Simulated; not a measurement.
# Quasiparticle gap of Ge7H (hydrogen-terminated (111) film, 14 layers), part 2 of 3

Wanted: the gap of Ge7H (hydrogen-terminated (111) film, 14 layers) with a many-body correction, and the time that it takes.

PBEsol, then G0W0 on it, plane waves, PAW. Known limits of the many-body steps: finite bands, screening cutoff and k mesh; no spin-orbit coupling in G0W0.

So far. Step 2 (Relaxing the structure): The program's warnings for this run: xc potential rough in thin density.

## (3) Bands along the symmetry lines

Level of this step: DFT, PBEsol, plane waves, PAW; PAW set soft_1.

Levels along a band path and on the mesh show where this functional puts the band edges.

The cell differs from the one that the last finished run ended in (c 74.200 → 70.100 Å).

Input file input.yaml:

```yaml
crystal:
  lattice:
    - [4.000810168, 0.0, 0.0]
    - [-2.000405084, 3.4648032412, 0.0]
    - [0.0, 0.0, 70.1]
  atoms:
    - { symbol: Ge, position: [0.3333333333, 0.6666666667, 0.3548034974] }
    - { symbol: Ge, position: [0.0, 0.0, 0.3659580372] }
    - { symbol: Ge, position: [0.0, 0.0, 0.4008319631] }
    - { symbol: Ge, position: [0.6666666667, 0.3333333333, 0.4125004126] }
    - { symbol: Ge, position: [0.6666666667, 0.3333333333, 0.4474867353] }
    - { symbol: Ge, position: [0.3333333333, 0.6666666667, 0.4591571003] }
    - { symbol: Ge, position: [0.3333333333, 0.6666666667, 0.4941634775] }
    - { symbol: Ge, position: [0.0, 0.0, 0.5058365225] }
    - { symbol: Ge, position: [0.0, 0.0, 0.5408428997] }
    - { symbol: Ge, position: [0.6666666667, 0.3333333333, 0.5525132647] }
    - { symbol: Ge, position: [0.6666666667, 0.3333333333, 0.5874995874] }
    - { symbol: Ge, position: [0.3333333333, 0.6666666667, 0.5991680369] }
    - { symbol: Ge, position: [0.3333333333, 0.6666666667, 0.6340419628] }
    - { symbol: Ge, position: [0.0, 0.0, 0.6451965026] }
    - { symbol: H, position: [0.3333333333, 0.6666666667, 0.3326506623] }
    - { symbol: H, position: [0.0, 0.0, 0.6673493377] }
  periodic: [true, true, false]
kpoints:
  mp_grid: { grid: [6, 6, 1] }
  band_path:
    path:
      - [0, 0, 0]
      - [0.5, 0, 0]
      - [0.3333333333333, 0.3333333333333, 0]
      - [0, 0, 0]
    npoints: 10
hamiltonian:
  xc: pbesol
  pseudopotentials: { kind: paw, paw: { folder: soft_1 }, xc_functional: pbe }
scf:
  occupations: { method: fermi_dirac, width: 0.02 }
  n_extra_bands: 9
output:
  eigenvalues: true
  forces: true
  stress: true
  write_density: true
  write_potential: true
  elf: true
  volumetric_format: npy
```

The run is started by

```console
$ dft run input.yaml --threads 3 --pin off --max-ram 92160MiB --backend cuda --events-out ev --progress --plain --runs-dir out --devices 1 --max-vram 13GiB
```

Numbers of over 12 decimals in the logs are rounded to 6 here.

Output:

```text
[...]
GPUs: using 1 of 1 available (devices: 1).
[...]
GPU FFT provider: cuFFT
GPU libraries: cuBLAS 13.8.2, cuFFT 12.4.0, cuSOLVER 12.3.4
Crystal: 16 atoms, lattice volume = 971.728 Å³
Basis set: ecut = 420 eV, 19147 PW (Γ), exchange–correlation on 54×54×960 points (8 copies of the dense FFT grid, shifted against one another)
Bands: 108, of which v1, the nominal top of the filled ones, is band 99 counted from 1 (98 counted from 0)
Symmetry: 12 space group operations
[...]
k-points: 7 of 36
[...]
GPU buffer pool allocated for 349920 grid points (all kernels)
[...]
SCF iter  11: F=-59579.606274 eV  HF=-59579.606274 eV  |F-HF|=2.42e-8  |Δ(HF+E_count)|=   1.67e-8  Δρ=7.33e-7  dr2=2.83e-8  ethr=5.05e-11  ⟨swp⟩=21.6  Hψ=7360  notcnv=0
SCF 1 converged in 11 iterations: F = -59579.606274 eV  dr2 = 2.83e-8
[...]
NSCF: frozen V_eff on 31 k-points
[...]
SCF converged after 11 iterations
Free energy (F): -59579.606274 eV
[...]
Internal energy: -59579.606204 eV  (E = F + TS)
E sigma→0 (E₀):  -59579.606239 eV
Entropy (-TS):   -0.000070 eV (-0.004 meV/atom)
Fermi energy:    -4.107754 eV
[...]
--- Forces (eV/Å), atoms counted from 1 ---
  atom   1  Ge     0.00000000     0.00000000     0.00241252
  atom   2  Ge     0.00000000    -0.00000000     0.00379204
  atom   3  Ge     0.00000000     0.00000000    -0.00169350
  atom   4  Ge     0.00000000    -0.00000000    -0.00082610
  atom   5  Ge     0.00000000     0.00000000     0.00163764
  atom   6  Ge     0.00000000    -0.00000000    -0.00452727
  atom   7  Ge     0.00000000     0.00000000     0.00466061
  atom   8  Ge     0.00000000    -0.00000000    -0.00466061
  atom   9  Ge    -0.00000000     0.00000000     0.00452727
  atom  10  Ge     0.00000000    -0.00000000    -0.00163764
  atom  11  Ge     0.00000000     0.00000000     0.00082610
  atom  12  Ge     0.00000000    -0.00000000     0.00169350
  atom  13  Ge    -0.00000000     0.00000000    -0.00379204
  atom  14  Ge     0.00000000    -0.00000000    -0.00241252
  atom  15  H      0.00000000    -0.00000000    -0.00451834
  atom  16  H      0.00000000     0.00000000     0.00451834
  max |Σ_I F_I| component: 4.48e-18 eV/Å
--- 2D stress c σ (N/m, compression-positive) ---
        1.191164       0.000000       0.000000
        0.000000       1.191164       0.000000
        0.000000       0.000000       0.000000
  P = ½ c Tr σ = 1.1912 N/m
--- Band table (eV; the first three rows and the last of 7) ---
  k-point 0: bands = [... 95 lower, -4.4409, -4.4409, -4.2289, -4.2289, -4.0003, -3.9099, -3.8151, -3.7305, ... 5 higher]
  k-point 1: bands = [... 95 lower, -5.1988, -4.9459, -4.8926, -4.6670, -2.9731, -2.5806, -2.5671, -2.4940, ... 5 higher]
  k-point 2: bands = [... 95 lower, -5.9166, -5.6097, -5.5969, -5.3636, -3.4987, -3.4202, -3.1800, -2.9913, ... 5 higher]
  k-point 6: bands = [... 95 lower, -6.8828, -6.6078, -6.6078, -6.6009, -2.5471, -2.5124, -2.5124, -1.8926, ... 5 higher]
```

The job ended after 13 s (1 × NVIDIA H100 80GB HBM3 (shared by 6 runs) with 3 threads of AMD EPYC 7R13 (Zen 3), shared host; peak memory 1.4 GiB).

In the SCF lines HF is the Harris–Foulkes energy and dr2 the Hartree energy of the density residual, in eV; the loop may stop once dr2 is under the threshold and the program's other checks hold. Hψ counts applications of the Hamiltonian.

Numbers from this step:

```
filled bands                    : 99
gap                             : 0.2285 eV
valence top at                  : Γ
conduction bottom at            : Γ
least direct gap                : 0.2285 eV
cell height                     : 70.1 Å
thickness between outer atoms   : 23.46 Å
ionisation potential (top face) : 4.229 eV
electron affinity (top face)    : 4.000 eV
```

Over mesh and path the gap is 0.229 eV, direct, at k = Γ. The program's warnings for this run: xc potential rough in thin density.

Electronic bands along the path, in eV, zero at the top of the highest nominally filled band:

```
  point  band 96  band 97  band 98  band 99  band 100  band 101  band 102  band 103
      Γ    -0.21    -0.21     0.00     0.00      0.23      0.32      0.41      0.50
halfway    -1.36    -1.07    -1.04    -0.81      0.98      1.13      1.37      1.49
      M    -1.97    -1.65    -1.65    -1.42      0.52      0.78      0.88      1.04
halfway    -2.65    -2.32    -1.95    -1.77      1.20      1.72      1.91      1.97
      K    -2.65    -2.38    -2.38    -2.37      1.68      1.72      1.72      2.34
halfway    -2.08    -2.01    -1.46    -0.86      1.94      1.94      2.14      2.46
      Γ    -0.21    -0.21     0.00     0.00      0.23      0.32      0.41      0.50
```

ELF in the ca plane at fractional y = 0.667, with atoms of Ge and H within 0.2 Å of it. It is the smooth field of the valence electrons, not physical close to the nuclei.

Ten even steps from '0' (0.00) to '9' (0.77), each cell a mean:
```
99864334567631012577643356641000000000000000
99975444556421001456544478862000000000000000
99864334566531002467643457742000000000000000
78753224688753234688753223210000000000000000
44421113677655665667762100000000000000000000
11100013664346875435652000000000000000000000
00000013542426984233552000000000000000000000
00000013542525984343552000000000000000000000
11100013554346885334652000000000000000000000
34321013677656665567762100000000000000000000
77653124688754334688853122210000000000000000
```
Columns run along c (16.0 Å, from fractional 0.54 to 0.77 of the cell), rows up along a (4.0 Å). Atoms in or near the plane, at fractional coordinates: Ge at (0.60, 0.33), Ge at (0.63, 0.33).

Electrostatic potential energy in the ca plane at fractional y = 0.667, with atoms of Ge and H within 0.2 Å of it. With pseudopotentials it is smooth inside the atoms' cores, unlike the true potential.

Ten even steps from '0' (-26 eV) to '9' (0 eV), each cell a mean:
```
77788998778899999887788999999999999999999999
66678988777899999987778999999999999999999999
77778998778899999887788999999999999999999999
88889998887788998877889999999999999999999999
88999999864347886435789999999999999999999999
99999998730003761000489999999999999999999999
99999998600101540110279999999999999999999999
99999998500101540110279999999999999999999999
99999998720003761000489999999999999999999999
99999999863246885324789999999999999999999999
88889998887788998777889999999999999999999999
```
Columns run along c (16.0 Å, from fractional 0.54 to 0.77 of the cell; values clipped at the 3rd and 97th percentile), rows up along a (4.0 Å). Atoms in or near the plane, at fractional coordinates: Ge at (0.60, 0.33), Ge at (0.63, 0.33).

## (4) The quasiparticle correction

G0W0 replaces the xc potential by a self-energy built once from the orbitals of the start. Levels are corrected in the window of bands that the input names, at points of the mesh.

This step: G0W0 on PBEsol, plane waves, PAW; PAW set soft_1.

input.yaml: that of step 3 with these lines changed.

```diff
@@ -25,9 +25,2 @@
   mp_grid: { grid: [6, 6, 1] }
-  band_path:
-    path:
-      - [0, 0, 0]
-      - [0.5, 0, 0]
-      - [0.3333333333333, 0.3333333333333, 0]
-      - [0, 0, 0]
-    npoints: 10
 hamiltonian:
@@ -36,11 +29,9 @@
 scf:
-  occupations: { method: fermi_dirac, width: 0.02 }
-  n_extra_bands: 9
-output:
-  eigenvalues: true
-  forces: true
-  stress: true
-  write_density: true
-  write_potential: true
-  elf: true
-  volumetric_format: npy
+  occupations: { method: fixed }
+  convergence: { dr2_threshold: 1.0e-10 }
+gw:
+  n_empty_bands: 1433
+  ecut_chi: 75.0
+  qp_bands: [v4, c4]
+  qp_kpoints: band_edges
+  screening: { model: contour_deformation }
```

Output:

```text
GPUs: using 1 of 1 available (devices: 1).
[...]
GPU FFT provider: cuFFT
GPU libraries: cuBLAS 13.8.2, cuFFT 12.4.0, cuSOLVER 12.3.4
Crystal: 16 atoms, lattice volume = 971.728 Å³
Basis set: ecut = 420 eV, 19147 PW (Γ)
Bands: 119, of which v1, the nominal top of the filled ones, is band 99 counted from 1 (98 counted from 0)
Symmetry: 12 space group operations
[...]
k-points: 7 of 36
[...]
GPU buffer pool allocated for 349920 grid points (all kernels)
[...]
SCF iter  15: F=-59579.606264 eV  HF=-59579.606264 eV  |F-HF|=1.16e-9  |Δ(HF+E_count)|=  3.64e-11  Δρ=1.99e-8  dr2=6.94e-12  ethr=1.00e-12  ⟨swp⟩=17.6  Hψ=3788  notcnv=0
SCF 1 converged in 15 iterations: F = -59579.606264 eV  dr2 = 6.94e-12
[...]
the band table was solved once the SCF had ended and its energy, with any forces and stress, was formed, with the checks that follow a solve (3741 applications of the Hamiltonian). They found nothing against the state; the energy, forces and stress were not computed again (output.eigenvalues in the input reference)
[...]
G₀W₀ screening: q 1/7
[... further progress lines ...]
SCF converged after 15 iterations
Free energy (F): -59579.606264 eV
[...]
Internal energy: -59579.606264 eV  (E = F + TS)
E sigma→0 (E₀):  -59579.606264 eV
Fermi energy:    -4.228960 eV
[...]
--- Band table (eV; the first three rows and the last of 7) ---
  k-point 0: bands = [... 95 lower, -4.4410, -4.4410, -4.2290, -4.2290, -4.0005, -3.9100, -3.8151, -3.7306, ... 16 higher]
  k-point 1: bands = [... 95 lower, -5.1989, -4.9460, -4.8927, -4.6671, -2.9731, -2.5807, -2.5672, -2.4941, ... 16 higher]
  k-point 2: bands = [... 95 lower, -5.9166, -5.6099, -5.5970, -5.3638, -3.4987, -3.4203, -3.1801, -2.9913, ... 16 higher]
  k-point 6: bands = [... 95 lower, -6.8829, -6.6079, -6.6079, -6.6010, -2.5473, -2.5125, -2.5125, -1.8927, ... 16 higher]
  ° read free of the cell's end (the report's vacuum.weakly_bound_levels)
--- G₀W₀: contour deformation, 8 samples at zero and on the imaginary axis and 2 off it, 36 q-points, 1433 empty bands' worth ---
  eigenvalues of the whole cell's RPA ε∞ on this k-mesh (on a slab, of 1 + 4πα/V) = 1.3161, 26.1276, 26.1276; static W/v taken at q = 0 is 0.108510
  bands read: the sum over 1532 bands ends inside a degenerate multiplet in 1 slot, whose members it reads at an even weight; the widest, k=6: bands 1532 to 1533 (counted from 1) at 1/2 each
  gw.qp_kpoints: band_edges: 5 of 7 stored k-points solved, in 1 pass; an edge of the gap read off the rows below is read off those points alone
    valence top: of the k-points left out ik 4 came nearest to being solved in a further pass, in band 99 (counted from 1, as in the quasiparticle table): it holds the edge there only if its correction is more favourable than any solved in that band by at least 0.861 eV; those differ by 0.073 eV
    conduction bottom: of the k-points left out ik 5 came nearest to being solved in a further pass, in band 100 (counted from 1, as in the quasiparticle table): it holds the edge there only if its correction is more favourable than any solved in that band by at least 0.896 eV; those differ by 0.169 eV
    ik  band        ε_KS         Σx   Σc(E_QP)       V_xc       Z   E_QP_lin       E_QP  E_QP is
     0    96     -4.4410   -15.2318     0.7910   -14.2558  0.7014    -4.6324    -4.6259  root
     0    97     -4.4410   -15.2318     0.7910   -14.2558  0.7014    -4.6324    -4.6259  root
     0    98     -4.2290   -15.2986     0.7076   -14.4210  0.7140    -4.4027    -4.3989  root
     0    99     -4.2290   -15.2986     0.7076   -14.4210  0.7140    -4.4027    -4.3989  root
     0   100     -4.0005   -10.2166    -3.4422   -13.9801  0.7168    -3.6597    -3.6790  root
     0   101     -3.9100   -10.1892    -3.4519   -13.9646  0.7104    -3.5623    -3.5864  root
     0   102     -3.8151   -11.9630    -3.2476   -15.5899  0.7121    -3.4037    -3.4358  root
     0   103     -3.7306   -10.8591    -3.3845   -14.5946  0.7035    -3.3691    -3.3795  root
     1    96     -5.1989   -15.0623     1.0774   -13.7692  0.7842    -5.4473    -5.4147  root
     1    97     -4.9460   -14.6864     0.7278   -13.8343  0.7131    -5.0720    -5.0704  root
     1    98     -4.8927   -15.1190     0.9447   -13.9749  0.6974    -5.1005    -5.0922  root
     1    99     -4.6671   -15.1812     0.8458   -14.1499  0.7112    -4.8572    -4.8525  root
     1   100     -2.9731   -10.4199    -3.4898   -14.2157  0.7161    -2.6512    -2.6672  root
     1   101     -2.5807    -8.1122    -3.6966   -11.9574  0.7078    -2.4302    -2.4322  root
     1   102     -2.5672    -9.0366    -3.7929   -13.0749  0.7071    -2.3175    -2.3218  root
     1   103     -2.4941    -8.9521    -3.7876   -12.9689  0.7130    -2.2520    -2.2649  root
     2    96     -5.9166   -15.0352     1.4070   -13.3815  0.8038    -6.2123    -6.1633  root
     2    97     -5.6099   -14.7664     1.0518   -13.5493  0.7064    -5.7784    -5.7751  root
     2    98     -5.5970   -15.0816     1.2649   -13.5889  0.6909    -5.8371    -5.8247  root
     2    99     -5.3638   -15.1315     1.1538   -13.7625  0.7057    -5.5862    -5.5790  root
     2   100     -3.4987    -9.8699    -3.3767   -13.4898  0.7196    -3.2471    -3.2556  root
     2   101     -3.4203    -8.0407    -3.5120   -11.6680  0.7210    -3.3037    -3.3052  root
     2   102     -3.1801    -7.6727    -3.6484   -11.4427  0.7044    -3.0558    -3.0585  root
     2   103     -2.9913    -7.9149    -3.6675   -11.7635  0.7492    -2.8140    -2.8102  root
     3    96     -6.2008   -15.0492     1.5396   -13.2499  0.7948    -6.5088    -6.4604  root
     3    97     -5.8827   -14.8453     1.2109   -13.4518  0.7042    -6.0697    -6.0653  root
     3    98     -5.8792   -15.0927     1.3963   -13.4558  0.6882    -6.1319    -6.1198  root
     3    99     -5.6450   -15.1394     1.2863   -13.6274  0.7035    -5.8803    -5.8706  root
     3   100     -3.7042   -10.2310    -3.2995   -13.7788  0.7202    -3.4471    -3.4560  root
     3   101     -3.4493    -7.4771    -3.6445   -11.2210  0.7183    -3.3487    -3.3498  root
     3   102     -3.3498    -7.6118    -3.6259   -11.3482  0.7125    -3.2376    -3.2393  root
     3   103     -3.1914    -7.4255    -3.6557   -11.1791  0.7232    -3.0927    -3.0935  root
     6    96     -6.8829   -14.6181     1.7194   -12.6470  0.6739    -7.1485    -7.1345  root
     6    97     -6.6079   -14.8148     1.6268   -12.9351  0.6918    -6.8704    -6.8607  root
     6    98     -6.6079   -14.8148     1.6268   -12.9351  0.6918    -6.8704    -6.8607  root
     6    99     -6.6010   -14.7789     1.5992   -12.9363  0.6934    -6.8532    -6.8444  root
     6   100     -2.5473    -7.8387    -3.8165   -11.8077  0.7193    -2.3918    -2.3948  root
     6   101     -2.5125    -7.8564    -3.8195   -11.8277  0.7186    -2.3577    -2.3607  root
     6   102     -2.5125    -7.8564    -3.8195   -11.8277  0.7186    -2.3577    -2.3607  root
     6   103     -1.8927    -7.7757    -4.0052   -11.9903  0.7738    -1.6505    -1.6833  root
```

Elapsed: 2.3 min, on 1 × NVIDIA H100 80GB HBM3 (shared by 6 runs) with 3 threads; peak memory 8 GiB; 3.4 min of CPU time.

This step gave:

| Item | Value |
| --- | --- |
| bands summed | 1532 |
| plane waves in the screening matrix | 1401 |
| q-points in the mesh | 36 |
| G0W0 gap over the corrected points | 0.7198 eV |
| k of the valence top | 0, 0, 0 |
| k of the conduction bottom | 0, 0, 0 |
| starting gap on the mesh | 0.2285 eV |
| Z at the valence top | 0.7140 |
| Z at the conduction bottom | 0.7168 |
| least direct G0W0 gap over the corrected points | 0.7198 eV |

Over 5 of 7 irreducible mesh points the G0W0 gap is 0.720 eV, direct, at k = Γ. The PBEsol gap of this run on the mesh is 0.228 eV. The two states that bound the G0W0 gap lie that far apart at the start, so the correction of the gap is 0.720 − 0.228 = +0.492 eV. The start of this run differs from the step before in occupations.

Labels follow the order of the start: v1 is the top filled band, c1 the lowest empty one; levels that stay degenerate share a row, the window can cut a multiplet, doubted levels are not marked in this list, bands outside the window were not corrected, and the list may be a part of the corrected levels. The levels before and after the correction (eV, zero at the valence-band top of each column):

```
           conduction bottom  valence top
Kohn-Sham               0.23         0.00
     G0W0               0.72         0.00
```

```
             level  occupation  energy (eV)
Kohn-Sham  Γ v4-v3           2       -0.212
Kohn-Sham  Γ v2-v1           2        0.000
Kohn-Sham     Γ c1           0        0.228
Kohn-Sham     Γ c2           0        0.319
Kohn-Sham     Γ c3           0        0.414
Kohn-Sham     Γ c4           0        0.498
     G0W0  Γ v4-v3           2       -0.227
     G0W0  Γ v2-v1           2        0.000
     G0W0     Γ c1           0        0.720
     G0W0     Γ c2           0        0.812
     G0W0     Γ c3           0        0.963
     G0W0     Γ c4           0        1.019
```

The parts of the quasiparticle energy for the two states that bound the G0W0 gap, in eV on the run's own scale (QP = start + Σx + Σc − Vxc, with Σc at the quasiparticle energy):

```
             edge  k  band   start       Σx      Σc      Vxc      Z      QP
      valence top  Γ    98  −4.229  −15.299   0.708  −14.421  0.714  −4.399
conduction bottom  Γ   100  −4.000  −10.217  −3.442  −13.980  0.717  −3.679
```

[end of part 2 of 3]

[Paths, hosts, dates, memory and timing lines, banners, echoed tables and standing remarks are left out of the program output.]

[Logs are printed without paths, hosts, clocks, repeated set-up lines and the standing remarks that a program may print on its own settings, such as how far it seeks lower states.]

[Runs of the session that timed out or met a known fault of the program may be left out.]

[Cells called generated may have been cut or substituted from an entry of the Crystallography Open Database or the Materials Project.]

[Hosts, paths, dates, database ids (printed as entryN), source tags and the programs' standing remarks are cut or masked in the printed files.]
